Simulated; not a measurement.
# Moving the knobs of a GW run on GeS (puckered monolayer (GeS type))

Aim: change settings of a G0W0 run on GeS (puckered monolayer (GeS type)) and see what moves.

Main program and level: unnamed code; G0W0 on LDA, plane waves, PAW.

## 1. The structure

The cell holds 4 atoms: 2 Ge and 2 S. Cell: a = 3.970 Å, b = 3.705 Å, c = 28.000 Å, α = 90.0°, β = 90.0°, γ = 90.0°. Vacuum lies along c.

The structure was relaxed with LDA. The runs that relaxed it are not among those shown. The default PAW set here is soft_2. Its files were made with PBE. The Coulomb interaction is cut off across the vacuum.

## 2. The base run: 6×6×1 mesh, 501 empty bands, screening to 66 eV

G0W0 replaces the xc potential by the self-energy, built once from these orbitals. Only a window of levels is corrected, while the sums run over the empty bands that the input names.

Contents of input.yaml:

```yaml
crystal:
  lattice:
    - [3.9697421728, 0.0, 0.0]
    - [0.0, 3.7053960299, 0.0]
    - [0.0, 0.0, 28.0]
  atoms:
    - { symbol: Ge, position: [0.0914255249, 0.0, 0.5428873897] }
    - { symbol: S, position: [0.5085744751, 0.5, 0.5407494263] }
    - { symbol: Ge, position: [0.5914255249, 0.5, 0.4571126103] }
    - { symbol: S, position: [0.0085744751, 0.0, 0.4592505737] }
  periodic: [true, true, false]
kpoints:
  mp_grid: { grid: [6, 6, 1] }
hamiltonian:
  xc: lda
scf:
  occupations: { method: fixed }
gw:
  n_empty_bands: 501
  ecut_chi: 66.0
  qp_bands: [v2, c2]
  qp_kpoints: band_edges
  screening: { model: contour_deformation }
```

On the command line:

```console
$ dft run input.yaml --threads 3 --pin off --max-ram 92160MiB --backend cuda --events-out ev --progress --plain --runs-dir out --devices 1 --max-vram 13GiB  # rebuilt from the run's record
```

Numbers of over 12 decimals in the logs are rounded to 6 here.

The log of the run:

```text
GPUs: using 1 of 1 available (devices: 1).
Engine: dft, x86_64-unknown-linux-gnu
Pseudopotentials: kind: paw
Pseudopotential: Ge, paw, valence charge 14, recommended cutoff 420 eV (normal), Ge.paw
Pseudopotential: S, paw, valence charge 6, recommended cutoff 420 eV (normal), S.paw
Functional definition: SPW92
  exchange = slater_x
  correlation = pw_c
device memory: the entry about to start is reckoned to put 2.0 GiB on a device that reports 47.0 GiB free (of which the cap on the GPU budget leaves the run 13.0 GiB)
GPU FFT provider: cuFFT
GPU libraries: cuBLAS 13.8.2, cuFFT 12.4.0, cuSOLVER 12.3.4
Crystal: 4 atoms, lattice volume = 411.865 Å³
Basis set: ecut = 420 eV, 8021 PW (Γ)
Bands: 24, of which v1, the nominal top of the filled ones, is band 20 counted from 1 (19 counted from 0)
Symmetry: 4 space group operations
Space group: Pmn21 (ITA 31), of the structure as read, at distance tolerance 7.4e-5 Å
k-points: 16 of 36 (time reversal used)
Non-local potential: Ge, projectors of the file, l = 0: 2, l = 1: 2, l = 2: 3, l = 3: 1
Non-local potential: S, projectors of the file, l = 0: 2, l = 1: 2, l = 2: 2
PAW form: soft (Blöchl's): semilocal exchange-correlation on the pseudo side does not see the compensation charge
PAW frozen core: Ge, regenerated for the run's functional, and the local potential with it (the file was generated under x = pbe(κ = 0.804, μ = 0.219515), c = pbe(β = 0.066725))
PAW frozen core: S, regenerated for the run's functional, and the local potential with it (the file was generated under x = pbe(κ = 0.804, μ = 0.219515), c = pbe(β = 0.066725))
PAW one-centre angular grid: Ge, 590 points (default); XC on 64 Gauss nodes
PAW one-centre angular grid: S, 110 points (default); XC on 64 Gauss nodes
Initial density: superposition of atomic densities (neutral atoms: chi_scale 0, normalization atom), corrected by the library's trained network
Initial wavefunctions: pseudopotential atomic-orbital guess
GPU buffer pool allocated for 129600 grid points (all kernels)
GPU transforms: local potential and band sums: pruned to the plane-wave sphere, on 27×25×192
Functional: x = slater, c = lda
SCF iter   1: F=—  HF=-10171.246321 eV  |F-HF|=—  |Δ(HF+E_count)|=         —  Δρ=2.85e-3  dr2=6.47e-2  ethr=1.77e-3  ⟨swp⟩=6.6  Hψ=1865  notcnv=0  defer=24
preconditioner: auto → Resta (q_TF=auto, 1.850 Å⁻¹)  ε∞=1.9  [insulator: Δε(μ)=1.502 eV  Ē_g=8.873 eV  n_scr=48 (ndim 8)  ℏωp=8.2 eV  f_vac=0.764  ε∞_Penn≈1.9  vacuum switching on, ρ_ref=5.7e-3 e/Å³]
SCF iter   2: F=—  HF=-10171.227784 eV  |F-HF|=—  |Δ(HF+E_count)|=   1.85e-2  Δρ=1.15e-3  dr2=4.88e-3  ethr=1.62e-4  ⟨swp⟩=3.9  Hψ=859  notcnv=0  defer=32
[...]
E_xc         = -342.583369
  E_vxc        = -304.908464  (∫ρ·V_xc dr)
  E_paw        = -5009.875352  (= ΣΔE_a)
  E_vpaw       = -625.804938  (= ΣTr[D̂ρ^β])
  E_aug_tail   = 0.000589  (compensation charges beyond the density's cutoff)
  E_ewald      = 24224.808209
  E_core_change = 4.123048  (= ΣΔE_core)
  E_smearing   = -0.000000  (= −TS)
  E_closure    = -0.000000  (closes the sum)
  Σ components = -10171.227277   (vs F -10171.227277, Δ=0.00e0)
--- Band table (eV; the first three rows and the last of 16) ---
  k-point 0: bands = [... 16 lower, -8.5756, -6.9974, -6.9648, -5.2861, -3.3056, -2.0605, -0.9302, -0.5486]
  k-point 1: bands = [... 16 lower, -8.3281, -7.0640, -6.2148, -5.4137, -3.1825, -1.7076, -1.2394, -1.0603]
  k-point 2: bands = [... 16 lower, -7.7583, -6.9349, -5.8446, -5.3424, -3.2581, -2.6113, -2.5018, -1.6872]
  k-point 15: bands = [... 16 lower, -9.0569, -9.0569, -6.7778, -6.7778, -1.2560, -1.2560, 0.5802, 0.5802]
--- G₀W₀: contour deformation, 6 samples at zero and on the imaginary axis and 1 off it, 36 q-points, 501 empty bands' worth ---
  eigenvalues of the whole cell's RPA ε∞ on this k-mesh (on a slab, of 1 + 4πα/V) = 1.1652, 3.9720, 4.2122; static W/v taken at q = 0 is 0.467722
  bands read: the sum over 521 bands ends inside a degenerate multiplet in 7 slots, whose members it reads at an even weight; the widest, k=3: bands 521 to 522 (counted from 1) at 1/2 each
  gw.qp_kpoints: band_edges: 10 of 16 stored k-points solved, in 1 pass; an edge of the gap read off the rows below is read off those points alone
    valence top: of the k-points left out ik 13 came nearest to being solved in a further pass, in band 20 (counted from 1, as in the quasiparticle table): it holds the edge there only if its correction is more favourable than any solved in that band by at least 0.861 eV; those differ by 0.192 eV
    conduction bottom: of the k-points left out ik 7 came nearest to being solved in a further pass, in band 21 (counted from 1, as in the quasiparticle table): it holds the edge there only if its correction is more favourable than any solved in that band by at least 0.577 eV; those differ by 0.174 eV
    ik  band        ε_KS         Σx   Σc(E_QP)       V_xc       Z   E_QP_lin       E_QP  E_QP is
     0    19     -6.9648   -17.7634     2.2601   -15.2711  0.6991    -7.1987    -7.1970  root
     0    20     -5.2861   -17.3402     1.6143   -15.5409  0.7139    -5.4719    -5.4710  root
     0    21     -3.3056    -6.1898    -3.2266    -9.9725  0.7505    -2.7394    -2.7495  root
     0    22     -2.0605    -6.7623    -3.9876   -11.3463  0.7422    -1.4521    -1.4641  root
     1    19     -6.2148   -16.6857     1.5707   -14.9481  0.7082    -6.3826    -6.3817  root
     1    20     -5.4137   -17.2638     1.6439   -15.4129  0.7124    -5.6219    -5.6207  root
     1    21     -3.1825    -6.0175    -3.3518    -9.9544  0.7501    -2.5860    -2.5976  root
     1    22     -1.7076    -8.9363    -4.0575   -13.7761  0.7189    -0.8992    -0.9253  root
[...]
12    19     -5.1927   -15.1189     0.4341   -14.6482  0.7290    -5.2293    -5.2293  root
    12    20     -5.1927   -15.1189     0.4341   -14.6482  0.7290    -5.2293    -5.2293  root
    12    21     -2.8320   -10.2944    -3.0851   -14.0746  0.7352    -2.1220    -2.1368  root
    12    22     -2.8320   -10.2944    -3.0851   -14.0746  0.7352    -2.1220    -2.1368  root
[key lines of the parts left out:]
SCF converged after 8 iterations
Free energy (F): -10171.227277 eV
Fermi energy:    -4.816026 eV
```

Run time: 83 s. Hardware: 1 × NVIDIA H100 80GB HBM3 (shared by 6 runs) with 3 threads of AMD EPYC 7R13 (Zen 3), shared host; peak memory 3 GiB; 2.6 min of CPU time.

This step gave:

- bands summed: 521
- plane waves in the screening matrix: 533
- q-points in the mesh: 36
- G0W0 gap on the mesh: 2.081 eV
- k of the valence top: 0.3333, 0, 0
- k of the conduction bottom: 0, 0, 0
- starting gap on the mesh: 1.510 eV
- Z at the valence top: 0.7263
- Z at the conduction bottom: 0.7505
- least direct G0W0 gap on the computed points: 2.409 eV

The gap on the mesh goes from 1.51 eV to 2.08 eV, a correction of +0.57 eV. Between the two edge states, bare exchange in place of the xc potential would open the gap by 4.56 eV, and correlation takes back 3.99 eV.

## 3. Variant: frequency model

Edit input.yaml of step 2 so:

```diff
@@ -22,2 +22,2 @@
   qp_kpoints: band_edges
-  screening: { model: contour_deformation }
+  screening: { model: godby_needs }
```

The log of the run:

```text
GPUs: using 1 of 1 available (devices: 1).
[...]
GPU FFT provider: cuFFT
GPU libraries: cuBLAS 13.8.2, cuFFT 12.4.0, cuSOLVER 12.3.4
Crystal: 4 atoms, lattice volume = 411.865 Å³
Basis set: ecut = 420 eV, 8021 PW (Γ)
Bands: 24, of which v1, the nominal top of the filled ones, is band 20 counted from 1 (19 counted from 0)
[... 1 set-up line as in the run before ...]
[...]
k-points: 16 of 36 (time reversal used)
[...]
GPU buffer pool allocated for 129600 grid points (all kernels)
[...]
SCF iter   1: F=—  HF=-10171.246321 eV  |F-HF|=—  |Δ(HF+E_count)|=         —  Δρ=2.85e-3  dr2=6.47e-2  ethr=1.77e-3  ⟨swp⟩=6.6  Hψ=1865  notcnv=0  defer=24
[...]
SCF iter   8: F=-10171.227277 eV  HF=-10171.227277 eV  |F-HF|=4.31e-9  |Δ(HF+E_count)|=   1.31e-7  Δρ=1.06e-6  dr2=5.34e-9  ethr=2.50e-10  ⟨swp⟩=11.2  Hψ=1676  notcnv=0
SCF 1 converged in 8 iterations: F = -10171.227277 eV  dr2 = 5.34e-9
[...]
NSCF: frozen V_eff on 16 k-points, pencils in batches of 32, up to order 96
[...]
NSCF: frozen V_eff on 16 k-points
G₀W₀ screening: q 1/16
[... further progress lines ...]
SCF converged after 8 iterations
Free energy (F): -10171.227277 eV
[...]
Internal energy: -10171.227277 eV  (E = F + TS)
E sigma→0 (E₀):  -10171.227277 eV
Fermi energy:    -4.816026 eV
[...]
--- Band table (eV; the first three rows and the last of 16) ---
  k-point 0: bands = [... 16 lower, -8.5756, -6.9974, -6.9648, -5.2861, -3.3056, -2.0605, -0.9302, -0.5486]
  k-point 1: bands = [... 16 lower, -8.3281, -7.0640, -6.2148, -5.4137, -3.1825, -1.7076, -1.2394, -1.0603]
  k-point 2: bands = [... 16 lower, -7.7583, -6.9349, -5.8446, -5.3424, -3.2581, -2.6113, -2.5018, -1.6872]
  k-point 15: bands = [... 16 lower, -9.0569, -9.0569, -6.7778, -6.7778, -1.2560, -1.2560, 0.5802, 0.5802]
--- G₀W₀: ω_p = 29.1917 eV, 36 q-points, 501 empty bands' worth ---
[...]
GN-PPA: 3839386/9072609 pairs with Re ω̃² < 0 across q-mesh
[...]
0    19     -6.9648   -17.7634     2.2205   -15.2711  0.7476    -7.2373    -7.2366  root
     0    20     -5.2861   -17.3402     1.5986   -15.5409  0.7554    -5.4871    -5.4867  root
     0    21     -3.3056    -6.1898    -3.2268    -9.9725  0.7922    -2.7462    -2.7496  root
     0    22     -2.0605    -6.7623    -3.9997   -11.3463  0.7811    -1.4723    -1.4762  root
     1    19     -6.2148   -16.6857     1.5296   -14.9481  0.7551    -6.4233    -6.4228  root
     1    20     -5.4137   -17.2638     1.6215   -15.4129  0.7551    -5.6436    -5.6431  root
     1    21     -3.1825    -6.0175    -3.3504    -9.9544  0.7917    -2.5922    -2.5961  root
     1    22     -1.7076    -8.9363    -3.9959   -13.7761  0.7671    -0.8538    -0.8635  root
[...]
12    19     -5.1927   -15.1189     0.4063   -14.6482  0.7672    -5.2572    -5.2571  root
    12    20     -5.1927   -15.1189     0.4063   -14.6482  0.7672    -5.2572    -5.2571  root
    12    21     -2.8320   -10.2944    -3.0633   -14.0746  0.7723    -2.1101    -2.1150  root
    12    22     -2.8320   -10.2944    -3.0633   -14.0746  0.7723    -2.1101    -2.1150  root
```

It took 62 s on 1 × NVIDIA H100 80GB HBM3 (shared by 6 runs) with 3 threads; peak memory 3.2 GiB; 2.2 min of CPU time.

The G0W0 gap on the mesh is 2.090 eV.

Against the base:

```csv
setting,base,variant
frequency model,contour deformation,plasmon pole
```

```csv
quantity,variant,base
starting gap on the mesh,1.510,1.510
G0W0 gap on the mesh,2.090,2.081
least direct G0W0 gap on the computed points,2.425,2.409
Z at the valence top,0.762,0.726
Z at the conduction bottom,0.792,0.751
```

## 4. Outcome

```yaml
base: 2.08 eV, 83 s
frequency_model: 2.09 eV, 62 s
```

Frequency model: the gap moves by +0.01 eV. All runs here use a coarse mesh and modest cutoffs; they test settings and are not final values. The mesh in the plane is coarse for a sheet; gap and any exciton binding can still move on denser ones. The many-body steps are scalar-relativistic: spin-orbit coupling is not in them.

[Paths, hosts, dates, memory and timing lines, banners, echoed tables and standing remarks are left out of the program output.]

[Logs are printed without paths, hosts, clocks, repeated set-up lines and the standing remarks that a program may print on its own settings, such as how far it seeks lower states.]

[Runs of the session that timed out or met a known fault of the program may be left out.]

[Cells called generated may have been cut or substituted from an entry of the Crystallography Open Database or the Materials Project.]

[Hosts, paths, dates, database ids (printed as entryN), source tags and the programs' standing remarks are cut or masked in the printed files.]
